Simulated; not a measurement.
**SiPdW in the AlB2 type: electron–phonon coupling and resistivity**

Aim: how strongly do electrons couple to phonons in SiPdW in the AlB2 type, and what resistivity does that give?

Program: an electronic-structure code. Level of theory: DFT PBEsol, scalar-relativistic, plane waves, PAW; PAW set soft_1. Results are calculated unless marked as measured.

Report form: the programs' logs are mostly left out.

The structure was built from a prototype and need not be the compound's stable phase.

### 1. Set-up

The structure is hexagonal, space group P-6m2 (No. 187). The conventional cell has a = 3.815 Å, b = 3.815 Å, c = 4.006 Å, α = 90.00°, β = 90.00°, γ = 120.00°. Nearest to W lie 6 Pd at 2.98 Å and 6 Si at 2.98 Å. Nearest to Si lie 3 Pd at 2.20 Å and 6 W at 2.98 Å. Pd has 3 Si at 2.20 Å and 6 W at 2.98 Å nearest. Farther neighbours are not listed.

Coordinates:

```cif
data_structure
_symmetry_space_group_name_H-M 'P-6m2'
_symmetry_Int_Tables_number 187
_cell_length_a 3.8151
_cell_length_b 3.8151
_cell_length_c 4.0058
_cell_angle_alpha 90.000
_cell_angle_beta 90.000
_cell_angle_gamma 120.000
_cell_volume 50.49
loop_
_atom_site_label
_atom_site_type_symbol
_atom_site_symmetry_multiplicity
_atom_site_Wyckoff_symbol
_atom_site_fract_x
_atom_site_fract_y
_atom_site_fract_z
_atom_site_occupancy
W1 W 1 a 0.00000 0.00000 0.00000 1
Si1 Si 1 d 0.33333 0.66667 0.50000 1
Pd1 Pd 1 f 0.66667 0.33333 0.50000 1
```

### 2. Rough relaxation

The start is far from rest, so a relaxation with loose thresholds does the first part.

Input file input.yaml:

```yaml
crystal:
  lattice:
    - [3.81509, 0.0, 0.0]
    - [-1.90754, 3.30396, 0.0]
    - [0.0, 0.0, 4.00584]
  atoms:
    - { symbol: W, position: [0.0, 0.0, 0.0] }
    - { symbol: Si, position: [0.33333333, 0.66666667, 0.5] }
    - { symbol: Pd, position: [0.66666667, 0.33333333, 0.5] }
kpoints:
  mp_grid: { grid: [6, 6, 6] }
hamiltonian:
  xc: pbesol
  pseudopotentials: { kind: paw, paw: { folder: soft_1 }, xc_functional: pbe }
scf:
  occupations: { method: gaussian, width: 0.1 }
output:
  forces: true
  stress: true
  eigenvalues: true
relax:
  adjacent_minimum: "off"
  f_tol: 0.05
  max_steps: 80
  cell: { stress_tol: 0.5 }
```

Started as:

```console
$ dft run input.yaml --threads 4 --pin off --max-ram 12288MiB --backend cpu --events-out ev --progress --plain --runs-dir out
```

Wall time 10 s (4 threads of Arm Neoverse V1, shared host); peak memory 0.38 GiB.

Relaxation path:

| step | energy less that of the first step (eV) | largest force component (eV/Å) | pressure (GPa) | volume (Å³) |
| --- | --- | --- | --- | --- |
| 1 | 0.0000 | 0.0000 | -13.30 | 50.49 |
| 2 | -0.4323 | 0.0000 | -6.66 | 47.74 |
| 3 | -0.7475 | 0.0000 | -1.10 | 45.72 |
| 4 | -1.0037 | 0.0000 | -0.37 | 44.79 |
| 5 | -1.1860 | 0.0000 | 1.18 | 43.76 |
| 6 | -1.4145 | 0.0000 | 0.49 | 43.13 |
| 7 | -1.6759 | 0.0000 | 3.68 | 42.00 |
| 8 | -1.6681 | 0.0000 | 0.53 | 42.38 |
| 9 | -1.7119 | 0.0000 | 0.01 | 42.49 |
| 10* | -1.7133 | 0.0000 | 0.11 | 42.49 |

Relaxation steps marked * repeat the geometry before them on a plane-wave basis chosen anew for their cell, so energy and pressure can jump there. Relaxation step 8 was tried and not accepted.

The run keeps the 12 symmetry operations that it works with, so distortions that break them were not tested.

| cell as run | before | after | change |
| --- | --- | --- | --- |
| a (Å) | 3.815 | 4.199 | +10.1 % |
| b (Å) | 3.815 | 4.199 | +10.1 % |
| c (Å) | 4.006 | 2.782 | -30.5 % |
| volume (Å³/atom) | 16.83 | 14.16 | -15.9 % |

Final coordinates:

```
W Si Pd
1.0
     4.19928    0.00000    0.00000
    -2.09964    3.63669    0.00000
     0.00000    0.00000    2.78207
W Si Pd
1 1 1
Direct
  0.00000 0.00000 0.00000
  0.33333 0.66667 0.50000
  0.66667 0.33333 0.50000
```

Numbers from this step:

```yaml
pressure: 0.1113 GPa
volume_per_atom: 14.16 Å³/atom
metallic_on_mesh: yes
gap_on_the_k_mesh: 0 eV
```

The largest force is now zero by symmetry and the largest stress component 0.32 GPa.

### 3. Relaxation

Lattice constant and positions set the bands and the force constants, so the cell is relaxed first.

input.yaml, the sections that differ from step 2:

```yaml
crystal:
  lattice:
    - [4.1992817694, -3.1775e-06, 0.0]
    - [-2.0996381329, 3.6366862787, 0.0]
    - [0.0, 0.0, 2.7820749554]
  atoms:
    - { symbol: W, position: [0.0, 0.0, 0.0] }
    - { symbol: Si, position: [0.3333333333, 0.6666666667, 0.5] }
    - { symbol: Pd, position: [0.6666666667, 0.3333333333, 0.5] }
kpoints:
  mp_grid: { grid: [9, 9, 10] }
relax:
  adjacent_minimum: "off"
  f_tol: 0.005
  max_steps: 80
  cell: { stress_tol: 0.05 }
# hamiltonian, scf, output: as in step 2
```

The job ended after 10 s (4 threads; peak memory 0.43 GiB; 38 s of CPU time).

Relaxation path:

```
step  energy less that of the first step (eV)  largest force component (eV/Å)  pressure (GPa)  volume (Å³)
   1                                   0.0000                          0.0000            0.23        42.49
   2                                  -0.0009                          0.0000            0.45        42.44
   3                                  -0.0010                          0.0000           -0.29        42.57
   4                                  -0.0011                          0.0000            0.00        42.52
   5                                  -0.0011                          0.0000            0.00        42.52
```

The log counts 1 steps on a newly chosen plane-wave basis, not all of them marked here; energy and pressure can jump at such steps.

| conventional cell, symmetrised | before | after | change |
| --- | --- | --- | --- |
| a (Å) | 4.199 | 4.209 | +0.2 % |
| b (Å) | 4.199 | 4.209 | +0.2 % |
| c (Å) | 2.782 | 2.771 | -0.4 % |
| volume (Å³/atom) | 14.16 | 14.17 | +0.1 % |

Final coordinates:

```xyz
3
Lattice="4.2093 0.0000 0.0000 -2.1047 3.6454 0.0000 0.0000 0.0000 2.7708" Properties=species:S:1:pos:R:3 pbc="T T T"
W     0.0000    0.0000    0.0000
Si    0.0000    2.4303    1.3854
Pd    2.1047    1.2151    1.3854
```

Numbers from this step:

```
pressure        : 0.001380 GPa
volume per atom : 14.17 Å³/atom
```

The largest force is now zero by symmetry and the largest stress component 0.0038 GPa.

### 4. Relaxing tightly for phonons

No force is left; the cell is relaxed once more with another smearing and tight thresholds.

input.yaml, the sections that differ from step 3:

```yaml
crystal:
  lattice:
    - [4.2093462514, -3.1851e-06, 0.0]
    - [-2.1046703673, 3.6454023796, 0.0]
    - [0.0, 0.0, 2.770771027]
  atoms:
    - { symbol: W, position: [0.0, 0.0, 0.0] }
    - { symbol: Si, position: [0.3333333333, 0.6666666667, 0.5] }
    - { symbol: Pd, position: [0.6666666667, 0.3333333333, 0.5] }
kpoints:
  mp_grid: { grid: [9, 9, 9] }
scf:
  occupations: { method: methfessel_paxton, width: 0.2 }
relax:
  adjacent_minimum: "off"
  f_tol: 0.001
  max_steps: 60
  cell: { stress_tol: 0.01 }
# hamiltonian, output: as in step 3
```

Elapsed: 7.9 s, on 4 threads; peak memory 0.42 GiB; 29 s of CPU time.

Step by step:

```
step  energy less that of the first step (eV)  largest force component (eV/Å)  pressure (GPa)  volume (Å³)
   1                                   0.0000                          0.0000           -0.01        42.52
   2                                  -0.0001                          0.0000            0.24        42.47
   3                                  -0.0001                          0.0000           -0.13        42.53
   4                                  -0.0001                          0.0000            0.00        42.51
   5                                  -0.0001                          0.0000            0.00        42.51
```

The log counts 1 steps on a newly chosen plane-wave basis, not all of them marked here; energy and pressure can jump at such steps.

| conventional cell, symmetrised | before | after | change |
| --- | --- | --- | --- |
| a (Å) | 4.209 | 4.213 | +0.1 % |
| b (Å) | 4.209 | 4.213 | +0.1 % |
| c (Å) | 2.771 | 2.766 | -0.2 % |
| volume (Å³/atom) | 14.17 | 14.17 | -0.0 % |

Final coordinates:

```xyz
3
Lattice="4.2125 0.0000 0.0000 -2.1062 3.6481 0.0000 0.0000 0.0000 2.7663" Properties=species:S:1:pos:R:3 pbc="T T T"
W     0.0000    0.0000    0.0000
Si    0.0000    2.4321    1.3832
Pd    2.1063    1.2160    1.3832
```

Numbers from this step:

* pressure: -8.27e-5 GPa

The largest force is now zero by symmetry and the largest stress component 3.2e-4 GPa, small enough for phonons.

### 5. Phonons: q 2×2×2, k 4×4×6

Couplings are defined for a stable lattice alone, so phonons come first.

Input file input.yaml:

```yaml
crystal:
  lattice:
    - [4.2125013034, -3.1875e-06, 0.0]
    - [-2.1062478912, 3.648134736, 0.0]
    - [0.0, 0.0, 2.766313213]
  atoms:
    - { symbol: W, position: [0.0, 0.0, 0.0] }
    - { symbol: Si, position: [0.3333333333, 0.6666666667, 0.5] }
    - { symbol: Pd, position: [0.6666666667, 0.3333333333, 0.5] }
kpoints:
  mp_grid: { grid: [4, 4, 6] }
hamiltonian:
  xc: pbesol
  pseudopotentials: { kind: paw, paw: { folder: soft_1 }, xc_functional: pbe }
scf:
  occupations: { method: methfessel_paxton, width: 0.2 }
output:
  eigenvalues: true
phonons:
  method: dfpt
  qmesh: [2, 2, 2]
  temperatures: { t_max: 1000, t_step: 50 }
  qpath:
    path:
      - [[0.0, 0.0, 0.0], [0.5, 0.0, 0.0], [0.33333333, 0.33333333, 0.0], [0.0, 0.0, 0.0], [0.0, 0.0, 0.5], [0.5, 0.0, 0.5], [0.33333333, 0.33333333, 0.5], [0.0, 0.0, 0.5]]
      - [[0.5, 0.0, 0.5], [0.5, 0.0, 0.0]]
      - [[0.33333333, 0.33333333, 0.5], [0.33333333, 0.33333333, 0.0]]
    npoints: 10
```

Run time: 28 s. Hardware: 4 threads; peak memory 0.53 GiB; 1.8 min of CPU time.

This step gave:

```
zero point energy                                                              : 0.09623 eV/cell
share of imaginary modes in the plain interpolation between solved wavevectors : 0
highest frequency, solved or plainly interpolated                              : 349.4 cm⁻¹
Debye temperature (second moment)                                              : 367 K
```

Solved on the 2×2×2 mesh alone; all other wavevectors are interpolated. Phonon branches along the path, in cm⁻¹:

```csv
point,branch 1,branch 2,branch 3,branch 4,branch 5,branch 6,branch 7,branch 8,branch 9
Γ,0,0,0,116,142,181,181,341,341
halfway,27,46,96,111,138,163,164,334,344
M,2,60,96,109,135,150,173,327,345
halfway,36,67,94,109,123,132,193,323,347
K,55,72,90,102,109,129,204,319,349
halfway,34,52,100,110,137,148,173,332,345
Γ,0,0,0,116,142,181,181,341,341
halfway,64,64,98,136,168,168,177,338,338
A,102,102,132,146,146,151,213,336,336
halfway,90,109,119,140,163,181,194,330,343
L,76,117,124,133,171,183,194,322,349
halfway,63,120,125,148,168,183,188,323,349
H,52,124,125,166,166,176,183,323,348
halfway,82,112,122,142,165,183,189,328,344
A,102,102,132,146,146,151,213,336,336
jump to L,76,117,124,133,171,183,194,322,349
halfway,70,71,114,144,148,157,184,325,347
M,2,60,96,109,135,150,173,327,345
jump to H,52,124,125,166,166,176,183,323,348
halfway,50,90,112,138,140,160,194,321,348
K,55,72,90,102,109,129,204,319,349
```

Lowest modes at the softest wavevector of the mesh. The modes at q = (0.500, 0.000, 0.000) (shares of kinetic energy by element, %):

```
mode  frequency (cm⁻¹)  W %  Si %  Pd %
   1               2.1   57     3    39
   2              60.4   80     9    11
   3              96.5   76     5    19
   4             109.2   16    75     9
   5             134.8    4    16    80
   6             150.4   40    18    42
```

Displacements in mode 1 (2.1 cm⁻¹), the largest set to 1, in the home cell:
```
W1  -0.53  0.92  0.00
Si2  0.31 -0.54  0.00
Pd3  0.58 -1.00  0.00
```

Displacements in mode 4 (109.2 cm⁻¹), the largest set to 1, in the home cell:
```
W1   0.00  0.00 -0.18
Si2  0.00  0.00  1.00
Pd3  0.00  0.00 -0.18
```

Among the solved wavevectors the lowest mode, translations apart, is 2.1 cm⁻¹, so these are real on this k mesh.

### 6. Coupling and resistivity: q 2×2×2, k 4×4×6, scattering 8×8×12

A first run on coarse meshes.

Changes to input.yaml since step 5:

```diff
@@ -28 +28,6 @@
     npoints: 10
+  electrical_resistivity:
+    mesh: [8, 8, 12]
+    temperatures: [20.0, 50.0, 77.0, 100.0, 150.0, 200.0, 300.0, 400.0, 600.0, 800.0]
+  superconductivity: { mesh: [8, 8, 12], eliashberg_equations: false }
+  electron_occupations: "off"
```

The job ended after 73 s (4 threads; peak memory 0.62 GiB).

This step gave:

```yaml
resistivity_at_300_k: 81.35 μΩ cm, mean of the axes
coupling_constant_lambda: 1.942
density_of_states_at_the_fermi_level: 1.105 states/eV a spin and cell
log_mean_phonon_energy_omega_log: 1.422 meV
transport_coupling_constant_lambda_tr: 1.919, 1.919, 1.817 (xx, yy, zz)
drude_plasma_energy: 4.252, 4.252, 5.087 eV (xx, yy, zz)
resistivity_times_mean_free_path: 12.59, 12.59, 8.743 × 10⁻¹⁶ Ω m² (xx, yy, zz)
second_moment_phonon_energy_omega: 10.46 meV
```

Phonon-limited, linearised Boltzmann equation on a 8x8x12 mesh. Table of resistivity by temperature; values in μΩ cm:

```
temperature (K)  along x  along z
             20     1.08    0.796
             50     8.73     5.95
             77     18.0     11.9
            100     26.1     17.1
            150     43.5     28.3
            200     60.4     39.0
            300     92.3     59.4
            400      122     78.6
            600      180      114
            800      236      148
```

By its own test the run is not converged in the mesh. λ = 1.94 and 81.3 μΩ cm at 300 K. The run's own test puts 630 % between its two finest meshes on the component of the resistivity at 300 K that moves most, so it is not converged. By the run's own test λ moves by 881 % between its two finest scattering meshes.

### 7. Electron–phonon run: q 3×3×3, k 6×6×9, scattering 12×12×12

The next rung changes the q mesh, which sets the reach of the force constants and couplings; the k mesh of the density and its response; the scattering mesh, which samples the Fermi surface; the phonon self-energy between the q points, now taken in.

Changes to input.yaml since step 6:

```diff
@@ -10,3 +10,3 @@
 kpoints:
-  mp_grid: { grid: [4, 4, 6] }
+  mp_grid: { grid: [6, 6, 9] }
 hamiltonian:
@@ -20,3 +20,3 @@
   method: dfpt
-  qmesh: [2, 2, 2]
+  qmesh: [3, 3, 3]
   temperatures: { t_max: 1000, t_step: 50 }
@@ -29,5 +29,4 @@
   electrical_resistivity:
-    mesh: [8, 8, 12]
+    mesh: [12, 12, 12]
     temperatures: [20.0, 50.0, 77.0, 100.0, 150.0, 200.0, 300.0, 400.0, 600.0, 800.0]
-  superconductivity: { mesh: [8, 8, 12], eliashberg_equations: false }
-  electron_occupations: "off"
+  superconductivity: { mesh: [12, 12, 12] }
```

Run time: 10 min. Hardware: 4 threads; peak memory 5.3 GiB; 39 min of CPU time.

Numbers from this step:

| Item | Value |
| --- | --- |
| zero point energy | 0.09582 eV/cell |
| highest frequency, solved or plainly interpolated | 350.7 cm⁻¹ |
| Debye temperature (second moment) | 365 K |
| resistivity at 300 K | 55.33 μΩ cm, mean of the axes |
| coupling constant λ | 0.8576 |
| density of states at the Fermi level | 1.092 states/eV a spin and cell |
| log mean phonon energy ħω_log | 10.74 meV |
| transport coupling constant λ_tr | 0.9825, 0.9825, 0.9651 (xx, yy, zz) |
| Drude plasma energy | 4.402, 4.402, 4.967 eV (xx, yy, zz) |
| resistivity times mean free path | 11.86, 11.86, 9.386 × 10⁻¹⁶ Ω m² (xx, yy, zz) |
| second-moment phonon energy ħω₂ | 15.49 meV |

Some points of the scattering mesh along the symmetry lines, up to three branches each (those of largest λ), at most 39 rows; the frequencies are those of the scattering step, which can differ from the solved and plainly interpolated ones; single rows converge slowly. Mode couplings:

| q1 | q2 | q3 | branch | ħω (meV) | λ_q | half width (meV) |
| --- | --- | --- | --- | --- | --- | --- |
| 0.25 | 0.25 | 0 | 1 | 7.3 | 0.315 | 0.0576 |
| 0.25 | 0.25 | 0 | 2 | 8.45 | 0.125 | 0.0305 |
| 0.25 | 0.25 | 0 | 3 | 10.18 | 0.195 | 0.0693 |
| 0 | 0 | 0.5 | 3 | 15.44 | 0.934 | 0.764 |
| 0 | 0 | 0.5 | 5 | 18.54 | 0.274 | 0.323 |
| 0 | 0 | 0.5 | 6 | 18.54 | 0.274 | 0.323 |
| 0.3333 | 0.3333 | 0.5 | 1 | 7.24 | 0.484 | 0.087 |
| 0.3333 | 0.3333 | 0.5 | 2 | 12.21 | 0.27 | 0.138 |
| 0.3333 | 0.3333 | 0.5 | 3 | 13.29 | 0.202 | 0.122 |
| 0.5 | 0 | 0.1667 | 1 | 5.82 | 0.453 | 0.0527 |
| 0.5 | 0 | 0.1667 | 2 | 10.95 | 0.137 | 0.0562 |
| 0.5 | 0 | 0.1667 | 3 | 13.25 | 0.061 | 0.0367 |
| 0.3333 | 0.3333 | 0 | 1 | 8.31 | 0.558 | 0.132 |
| 0.3333 | 0.3333 | 0 | 2 | 8.74 | 0.152 | 0.04 |
| 0.3333 | 0.3333 | 0 | 3 | 9.82 | 0.156 | 0.0517 |

The run reports squared frequencies that differ by up to 49 % between the solve mesh and the fine mesh. By its own test the run is not converged in the mesh. λ = 0.858 and 55.3 μΩ cm at 300 K, against 1.94 and 81.3 in the run with q 2×2×2, k 4×4×6, scattering 8×8×12 (-55.8 % and -32.0 %). The run's own test puts 20 % between its two finest meshes on the component of the resistivity at 300 K that moves most. By the run's own test λ moves by 22 % between its two finest scattering meshes.

### 8. Resistivity: scattering mesh 18×18×20

The next rung changes the scattering mesh, which samples the Fermi surface.

Changes to input.yaml since step 7:

```diff
@@ -29,4 +29,4 @@
   electrical_resistivity:
-    mesh: [12, 12, 12]
+    mesh: [18, 18, 20]
     temperatures: [20.0, 50.0, 77.0, 100.0, 150.0, 200.0, 300.0, 400.0, 600.0, 800.0]
-  superconductivity: { mesh: [12, 12, 12] }
+  superconductivity: { mesh: [18, 18, 20] }
```

The job ended after 12 min (4 threads; peak memory 5.3 GiB; 47 min of CPU time).

This step gave:

```
resistivity at 300 K                 : 52.15 μΩ cm, mean of the axes
coupling constant λ                  : 0.8594
density of states at the Fermi level : 1.08 states/eV a spin and cell
log mean phonon energy ħω_log        : 10.62 meV
transport coupling constant λ_tr     : 0.9775, 0.9775, 0.9329 (xx, yy, zz)
Drude plasma energy                  : 4.516, 4.516, 4.947 eV (xx, yy, zz)
resistivity times mean free path     : 11.78, 11.78, 9.359 × 10⁻¹⁶ Ω m² (xx, yy, zz)
second-moment phonon energy ħω₂      : 15.38 meV
```

The run reports squared frequencies that differ by up to 49 % between the solve mesh and the fine mesh. By its own test the run is not converged in the mesh. λ = 0.859 and 52.1 μΩ cm at 300 K, against 0.858 and 55.3 in the run with q 3×3×3, k 6×6×9, scattering 12×12×12 (+0.2 % and -5.7 %). The run's own test puts 14 % between its two finest meshes on the component of the resistivity at 300 K that moves most, more than that change.

[end of part 1 of 2]

[Logs are printed without paths, hosts, clocks, repeated set-up lines and the standing remarks that a program may print on its own settings, such as how far it seeks lower states.]

[Hosts, paths, dates, database ids (printed as entryN), source tags and the programs' standing remarks are cut or masked in the printed files.]
